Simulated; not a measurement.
**Ga in Cu(111), 2x2: scattering by a point defect**

How strong a scatterer is Ga in Cu(111), 2x2, and does relaxation matter?

Program: an electronic-structure code. Level of theory: plane-wave DFT, PBE, PAW files; ballistic transport by layer matching (Landauer), zero bias; PAW set soft_1, in the first sound run; inputs show where later runs differ. Results are calculated unless marked as measured.

Report form: the programs' logs are mostly left out.

## Step 1: The starting structure

The cell holds 44 atoms: 43 Cu and 1 Ga. Its edges and angles: a = 5.112 Å, b = 5.112 Å, c = 23.005 Å, α = 86.8°, β = 93.2°, γ = 120.0°. It derives from Cu. Regions: lead, 24 atoms (24 Cu); scattering region, 20 atoms (19 Cu and 1 Ga). The structure is stacked along c, and the current runs across the ab planes.

## Step 2: Transmission at ideal sites

The defect sits in one plane of the supercell, all atoms on ideal sites; the layers about the cell's end are the lead. The mesh across the current, 12×12, is finer than the density's, because channels open and close sharply across the zone. Energies from -0.1 to 0.1 eV in steps of 0.05 eV are too few for the program's thermal sum, so it prints no conductance; for a metal the transmission near the Fermi level serves, at a fraction of the cost.

input.yaml reads:

```yaml
crystal:
  lattice:
    - [5.1123254594, 0.0, 0.0]
    - [-2.5561627297, 4.4274037203, 0.0]
    - [-1.2780813649, 0.73790062, 22.9580794202]
  atoms:
    - { symbol: Cu, position: [0.0075757576, 0.9924242424, 0.0454545455] }
    - { symbol: Cu, position: [0.0075757576, 0.4924242424, 0.0454545455] }
    - { symbol: Cu, position: [0.5075757576, 0.9924242424, 0.0454545455] }
    - { symbol: Cu, position: [0.5075757576, 0.4924242424, 0.0454545455] }
    - { symbol: Cu, position: [0.1893939394, 0.3106060606, 0.1363636364] }
    - { symbol: Cu, position: [0.1893939394, 0.8106060606, 0.1363636364] }
    - { symbol: Cu, position: [0.6893939394, 0.3106060606, 0.1363636364] }
    - { symbol: Cu, position: [0.6893939394, 0.8106060606, 0.1363636364] }
[... 32 atom lines left out ...]
    - { symbol: Cu, position: [0.3257575758, 0.1742424242, 0.9545454545] }
    - { symbol: Cu, position: [0.3257575758, 0.6742424242, 0.9545454545] }
    - { symbol: Cu, position: [0.8257575758, 0.1742424242, 0.9545454545] }
    - { symbol: Cu, position: [0.8257575758, 0.6742424242, 0.9545454545] }
kpoints:
  mp_grid: { grid: [5, 5, 1] }
hamiltonian:
  xc: pbe
  pseudopotentials: { kind: paw, paw: { folder: soft_1 } }
scf:
  occupations: { method: fermi_dirac, width: 0.1 }
output:
  transmission: { leads: [[0, 4]], kmesh: [12, 12], e_range: [-0.1, 0.1], de: 0.05 }
  write_potential: true
  write_density: true
  volumetric_format: npy
  elf: true
```

Run with:

```console
> dft run input.yaml --threads 4 --pin off --max-ram 15360MiB --backend cpu --events-out ev --progress --plain --runs-dir out
```

Elapsed: 4.5 min, on 4 threads of Arm Neoverse V2, shared host; peak memory 5.1 GiB.

Numbers from this step:

| Property | Result |
| --- | --- |
| free energy | -288666.3722 eV |
| energy at zero smearing | -288666.1302 eV |
| Fermi energy | 16.38 eV |
| cell area | 22.63 Å² |
| transmission per spin nearest the Fermi level | 2.922 |
| open channels per spin nearest the Fermi level | 3.146 |
| step of the lead's potential | 4.3 meV |

Per spin. The transmission, zone mean by energy, zero at the Fermi level:

```tsv
energy (eV)	transmission, zone mean
-0.1000	2.89
-0.0500	2.92
0.0000	2.92
0.0500	2.92
0.1000	2.92
```

Per spin. Open channels, zone mean, lead against energy, zero at the Fermi level:

```tsv
energy (eV)	open channels, zone mean, lead
-0.1000	3.13
-0.0500	3.15
0.0000	3.15
0.0500	3.15
0.1000	3.15
```

Transmission over k1 and k2. At 0.0000 eV from the Fermi level.

Ten even steps from '0' (1.22) to '9' (3.80):
```
696666966666
669666966666
666955966666
666555556666
666552255666
999952025999
666655225566
666665555566
666666955966
666666966696
666666966669
966666966666
```
Columns: k1 (b1) from -0.5 to 0.417; rows upwards: k2 (b2) from -0.5 to 0.417.

Open channels over k1 and k2. At 0.0000 eV from the Fermi level.

Ten even steps from '_' (3.00) to '@' (4.00):
```
__@@________@@__________
____@@______@@__________
______@@____@@__________
________________________
________________________
@@@@@@@@__________@@@@@@
________________________
________________________
____________@@____@@____
____________@@______@@__
____________@@________@@
@@__________@@__________
```
Columns: k1 (b1) from -0.5 to 0.417; rows upwards: k2 (b2) from -0.5 to 0.417.

ELF in the ca plane at fractional y = 0.083, with atoms of Ga and Cu within 0.2 Å of it. It is the smooth field of the valence electrons, not physical close to the nuclei.

Ten even steps from '0' (0.03) to '9' (0.65), each cell a mean:
```
33233222222322223333332269323443333333422362
33333225622343333333432258223333333222322222
32333214422332223322332222223222232222222222
33333222222222223222223222232222222211223322
32223322223221122222223444442222222211222222
32222332233211122222224433343222232222222222
32223322222222223322234311234333333223322373
33233222222322223333454200034543333333322362
33333225622343333333454200134433333222222222
32333214422332223322344321344222232222222222
33333222222222223222224433443222222211223322
32223322223221122222223443432222222211222222
32222332233211122222223222223222232222222222
32223322222222223322232222223332333223322373
```
Columns run along c (16.0 Å, from fractional 0.11 to 0.80 of the cell), rows up along a (5.1 Å). Atoms in or near the plane, at fractional coordinates: Ga at (0.50, 0.42), Cu at (0.50, 0.92), Cu at (0.77, 0.46), Cu at (0.77, 0.96).

Valence density in the ca plane at fractional y = 0.083, with atoms of Ga and Cu within 0.2 Å of it. It is the smooth field of the valence electrons, not physical close to the nuclei.

Ten steps, logarithmic in the rise over the least value, from '0' (0 e/Å³) to '9' (49 e/Å³), each cell a mean:
```
00000025531000000000000489620000000000003786
00000148851000000000000489620000000000001453
00000047841000000000000245300000000122100110
00000024420011100001100011000011000243100000
00000001100023310012100000000011000233100111
00000000000024310011100011000011000011001353
00000001100012100000000134210000000000003796
00000025531000000000000379510000000000003786
00000148851000000000000378510000000000001453
00000047841000000000000134200000000122100110
00000024420011100001100001000011000243100000
00000001100023310012100000000011000233100111
00000000000024310011100011100011000011001353
00000001100012100000000246310000000000003796
```
Columns run along c (16.0 Å, from fractional 0.11 to 0.80 of the cell), rows up along a (5.1 Å). Atoms in or near the plane, at fractional coordinates: Ga at (0.50, 0.42), Cu at (0.50, 0.92), Cu at (0.77, 0.46), Cu at (0.77, 0.96).

Electrostatic potential energy in the ca plane at fractional y = 0.083, with atoms of Ga and Cu within 0.2 Å of it. With pseudopotentials it is smooth inside the atoms' cores, unlike the true potential.

Ten even steps from '0' (-44 eV) to '9' (19 eV), each cell a mean:
```
99999962258999999999998400169999999999995001
99999830027999999999998400179999999988997435
99999830038999999999999632589988999756899888
99999964469986789988899987899877898634799999
99999998899963479986799999999867898645899878
99899999999853479987899888899988999878997424
99999997789976789998998899889999999999995000
99999962258999999999998999989999999999995001
99999830027999999999998999989999999988997435
99999830038999999999998899889988999756899888
99999964469986789988899888899877898634799999
99999998899963479986799999999867898645899878
99899999999853479987899977899988999878997424
99999997789976789998999621489999999999995000
```
Columns run along c (16.0 Å, from fractional 0.11 to 0.80 of the cell; values clipped at the 3rd and 97th percentile), rows up along a (5.1 Å). Atoms in or near the plane, at fractional coordinates: Ga at (0.50, 0.42), Cu at (0.50, 0.92), Cu at (0.77, 0.46), Cu at (0.77, 0.96).

Over the solved energies the transmission per spin lies between 2.89 and 2.92, out of 3.14 channels of the lead on average (up to 3.15).

## Step 3: Resistance at ideal sites

This step: plane-wave DFT, PBE, PAW files; ballistic transport by layer matching (Landauer), zero bias; area resistance of the defect plane and resistivity an atomic per cent; PAW set soft_1.

This step gave:

| Item | Value |
| --- | --- |
| area resistance | 0.07133 fΩ m² |
| T over the leads' mean channel count | 0.9287 |
| resistivity per at.% scaled from this dense plane, with the factor 3/4 for isotropic scattering | 1.025 µΩ cm |

Averaged over the energies near the Fermi level, 92.9 % of the channels pass, which makes 0.0713 fΩ m².

By hand, with T and the leads' channels N averaged over the energies near the Fermi level: RA = A (h/2e²)(1/T − 1/N) = 22.63×10⁻²⁰ m² × 12 906 Ω × (1/2.921 − 1/3.146) = 0.0713 fΩ m². Per atomic per cent: RA × A / V_atom × 0.01 × 3/4 = 1.03 µΩ cm, with the host's V_atom = 11.81 Å³.

## Step 4: Relaxing the neighbours

The neighbours of the defect are let go while the lead's layers stay on their sites, since a lead must repeat to 0.01 Å.

This step: plane-wave DFT, PBE, PAW files; relaxation with the lead's layers held; PAW set soft_1.

input.yaml, as its differences from that of step 2:

```diff
@@ -57,7 +57,6 @@
   occupations: { method: fermi_dirac, width: 0.1 }
-output:
-  transmission: { leads: [[0, 4]], kmesh: [12, 12], e_range: [-0.1, 0.1], de: 0.05 }
-  write_potential: true
-  write_density: true
-  volumetric_format: npy
-  elf: true
+relax:
+  f_tol: 0.03
+  max_steps: 40
+  constraints:
+    - { sites: [0, 1, 2, 3, 4, 5, 6, 7, 8, 9, 10, 11, 32, 33, 34, 35, 36, 37, 38, 39, 40, 41, 42, 43] }
```

It took 2.6 min on 4 threads; peak memory 5.4 GiB.

Relaxation path:

```tsv
step	energy less that of the first step (eV)	largest force component (eV/Å)
1	0.0000	0.1575
2	-0.0128	0.0916
3	-0.0194	0.0047
```

The run keeps the 4 symmetry operations that it works with, so distortions that break them were not tested.

The atoms that moved most (Å):

```tsv
atom	dx	dy	dz	length
Cu25	-0.008	-0.003	0.027	0.028
Cu28	-0.001	0.008	0.027	0.028
Cu19	0.008	0.003	-0.027	0.028
Cu18	0.001	-0.008	-0.027	0.028
Cu27	0.005	-0.003	0.028	0.028
Cu17	-0.005	0.003	-0.028	0.028
Cu26	-0.001	0.001	0.024	0.024
Cu20	0.001	-0.001	-0.024	0.024
```

This step gave:

| Property | Result |
| --- | --- |
| free energy | -288666.3917 eV |
| energy at zero smearing | -288666.1501 eV |
| Fermi energy | 16.37 eV |

The largest force component on a free atom ends at 0.0047 eV/Å, under the tolerance of 0.03, after 3 steps.

## Step 5: Transmission after relaxation, relaxed yes

The transmission is solved again on the relaxed atoms.

This step: plane-wave DFT, PBE, PAW files; ballistic transport by layer matching (Landauer), zero bias; PAW set soft_1.

input.yaml reads:

```yaml
crystal:
  lattice:
    - [5.1123254594, 0.0, 0.0]
    - [-2.5561627297, 4.4274037203, 0.0]
    - [-1.2780813649, 0.73790062, 22.9580794202]
  atoms:
    - { symbol: Cu, position: [0.0075757576, 0.9924242424, 0.0454545455] }
    - { symbol: Cu, position: [0.0075757576, 0.4924242424, 0.0454545455] }
    - { symbol: Cu, position: [0.5075757576, 0.9924242424, 0.0454545455] }
    - { symbol: Cu, position: [0.5075757576, 0.4924242424, 0.0454545455] }
    - { symbol: Cu, position: [0.1893939394, 0.3106060606, 0.1363636364] }
    - { symbol: Cu, position: [0.1893939394, 0.8106060606, 0.1363636364] }
    - { symbol: Cu, position: [0.6893939394, 0.3106060606, 0.1363636364] }
    - { symbol: Cu, position: [0.6893939394, 0.8106060606, 0.1363636364] }
[... 32 atom lines left out ...]
    - { symbol: Cu, position: [0.3257575758, 0.1742424242, 0.9545454545] }
    - { symbol: Cu, position: [0.3257575758, 0.6742424242, 0.9545454545] }
    - { symbol: Cu, position: [0.8257575758, 0.1742424242, 0.9545454545] }
    - { symbol: Cu, position: [0.8257575758, 0.6742424242, 0.9545454545] }
kpoints:
  mp_grid: { grid: [5, 5, 1] }
hamiltonian:
  xc: pbe
  pseudopotentials: { kind: paw, paw: { folder: soft_1 } }
scf:
  occupations: { method: fermi_dirac, width: 0.1 }
output:
  transmission:
    leads: [[0, 4]]
    kmesh: [10, 10]
    e_range: [-0.05, 0.05]
    de: 0.05
  write_potential: true
  write_density: true
  volumetric_format: npy
```

Wall time 3.3 min (4 threads); peak memory 5.1 GiB.

This step gave:

| Property | Result |
| --- | --- |
| free energy | -288666.3916 eV |
| transmission per spin nearest the Fermi level | 2.759 |
| open channels per spin nearest the Fermi level | 3.21 |
| step of the lead's potential | 5.1 meV |

Per spin. Transmission, zone mean against energy, zero at the Fermi level:

```tsv
energy (eV)	transmission, zone mean
-0.0500	2.89
0.0000	2.76
0.0500	2.93
```

Transmission over k1 and k2. At 0.0000 eV from the Fermi level.

Values, 10 rows by 10 columns:
```
2.24 3.75 2.10 2.91 2.11 3.75 2.23 2.95 2.95 2.95
2.95 2.10 3.65 2.76 2.76 3.65 2.11 2.94 2.96 2.95
2.95 2.91 2.76 3.08 2.32 3.08 2.76 2.91 2.94 2.95
2.23 2.11 2.76 2.32 2.18 2.17 2.33 2.76 2.11 2.23
3.76 3.75 3.65 3.08 2.17 1.19 2.17 3.08 3.65 3.75
2.23 2.23 2.11 2.76 2.33 2.17 2.18 2.32 2.76 2.11
2.95 2.95 2.94 2.91 2.76 3.08 2.32 3.08 2.76 2.91
2.95 2.95 2.96 2.94 2.11 3.65 2.76 2.76 3.65 2.10
2.24 2.95 2.95 2.95 2.23 3.75 2.11 2.91 2.10 3.75
3.76 2.24 2.95 2.95 2.23 3.76 2.23 2.95 2.95 2.24
```
Columns: k1 (b1) from -0.5 to 0.4; rows upwards: k2 (b2) from -0.5 to 0.4.

Over the solved energies the transmission per spin lies between 2.76 and 2.93, out of 3.21 channels of the lead on average (up to 3.21).

## Step 6: Resistance after relaxation

This step: plane-wave DFT, PBE, PAW files; ballistic transport by layer matching (Landauer), zero bias; area resistance of the defect plane and resistivity an atomic per cent; PAW set soft_1.

This step gave:

```
area resistance                                                                                 : 0.1117 fΩ m²
T over the leads' mean channel count                                                            : 0.8906
resistivity per at.% scaled from this dense plane, with the factor 3/4 for isotropic scattering : 1.606 µΩ cm
```

Averaged over the energies near the Fermi level, 89.1 % of the channels pass, which makes 0.112 fΩ m², against 0.0713 on ideal sites.

## Step 7: Outcome

- share of channels that pass, rigid: 0.929
- area resistance, rigid: 0.0713 fΩ m²
- resistivity per at.% from the area resistance, times 3/4, rigid: 1.03 µΩ cm
- share of channels that pass, relaxed: 0.891
- area resistance, relaxed: 0.112 fΩ m²
- resistivity per at.% from the area resistance, times 3/4, relaxed: 1.61 µΩ cm

What this shows: The plane of defects adds 0.11 fΩ m². Scaled to one atomic per cent that is 2.1 µΩ cm as it stands and 1.6 with the factor 3/4 for isotropic scattering on a spherical Fermi surface. These are rough estimates of the dilute value, not bounds. One Ga in each 2x2 cell reflects 11 % of the lead's channels. The relaxed cell differs by 57 % in resistance; between the two runs the lead's own channel count goes from 3.15 to 3.21, so sampling may have a part in it. The defects form a dense periodic sheet that scatters coherently, unlike a dilute random alloy. T and N are means over the solved energies nearest the Fermi level.

[Logs are printed without paths, hosts, clocks, repeated set-up lines and the standing remarks that a program may print on its own settings, such as how far it seeks lower states.]

[Hosts, paths, dates, database ids (printed as entryN), source tags and the programs' standing remarks are cut or masked in the printed files.]
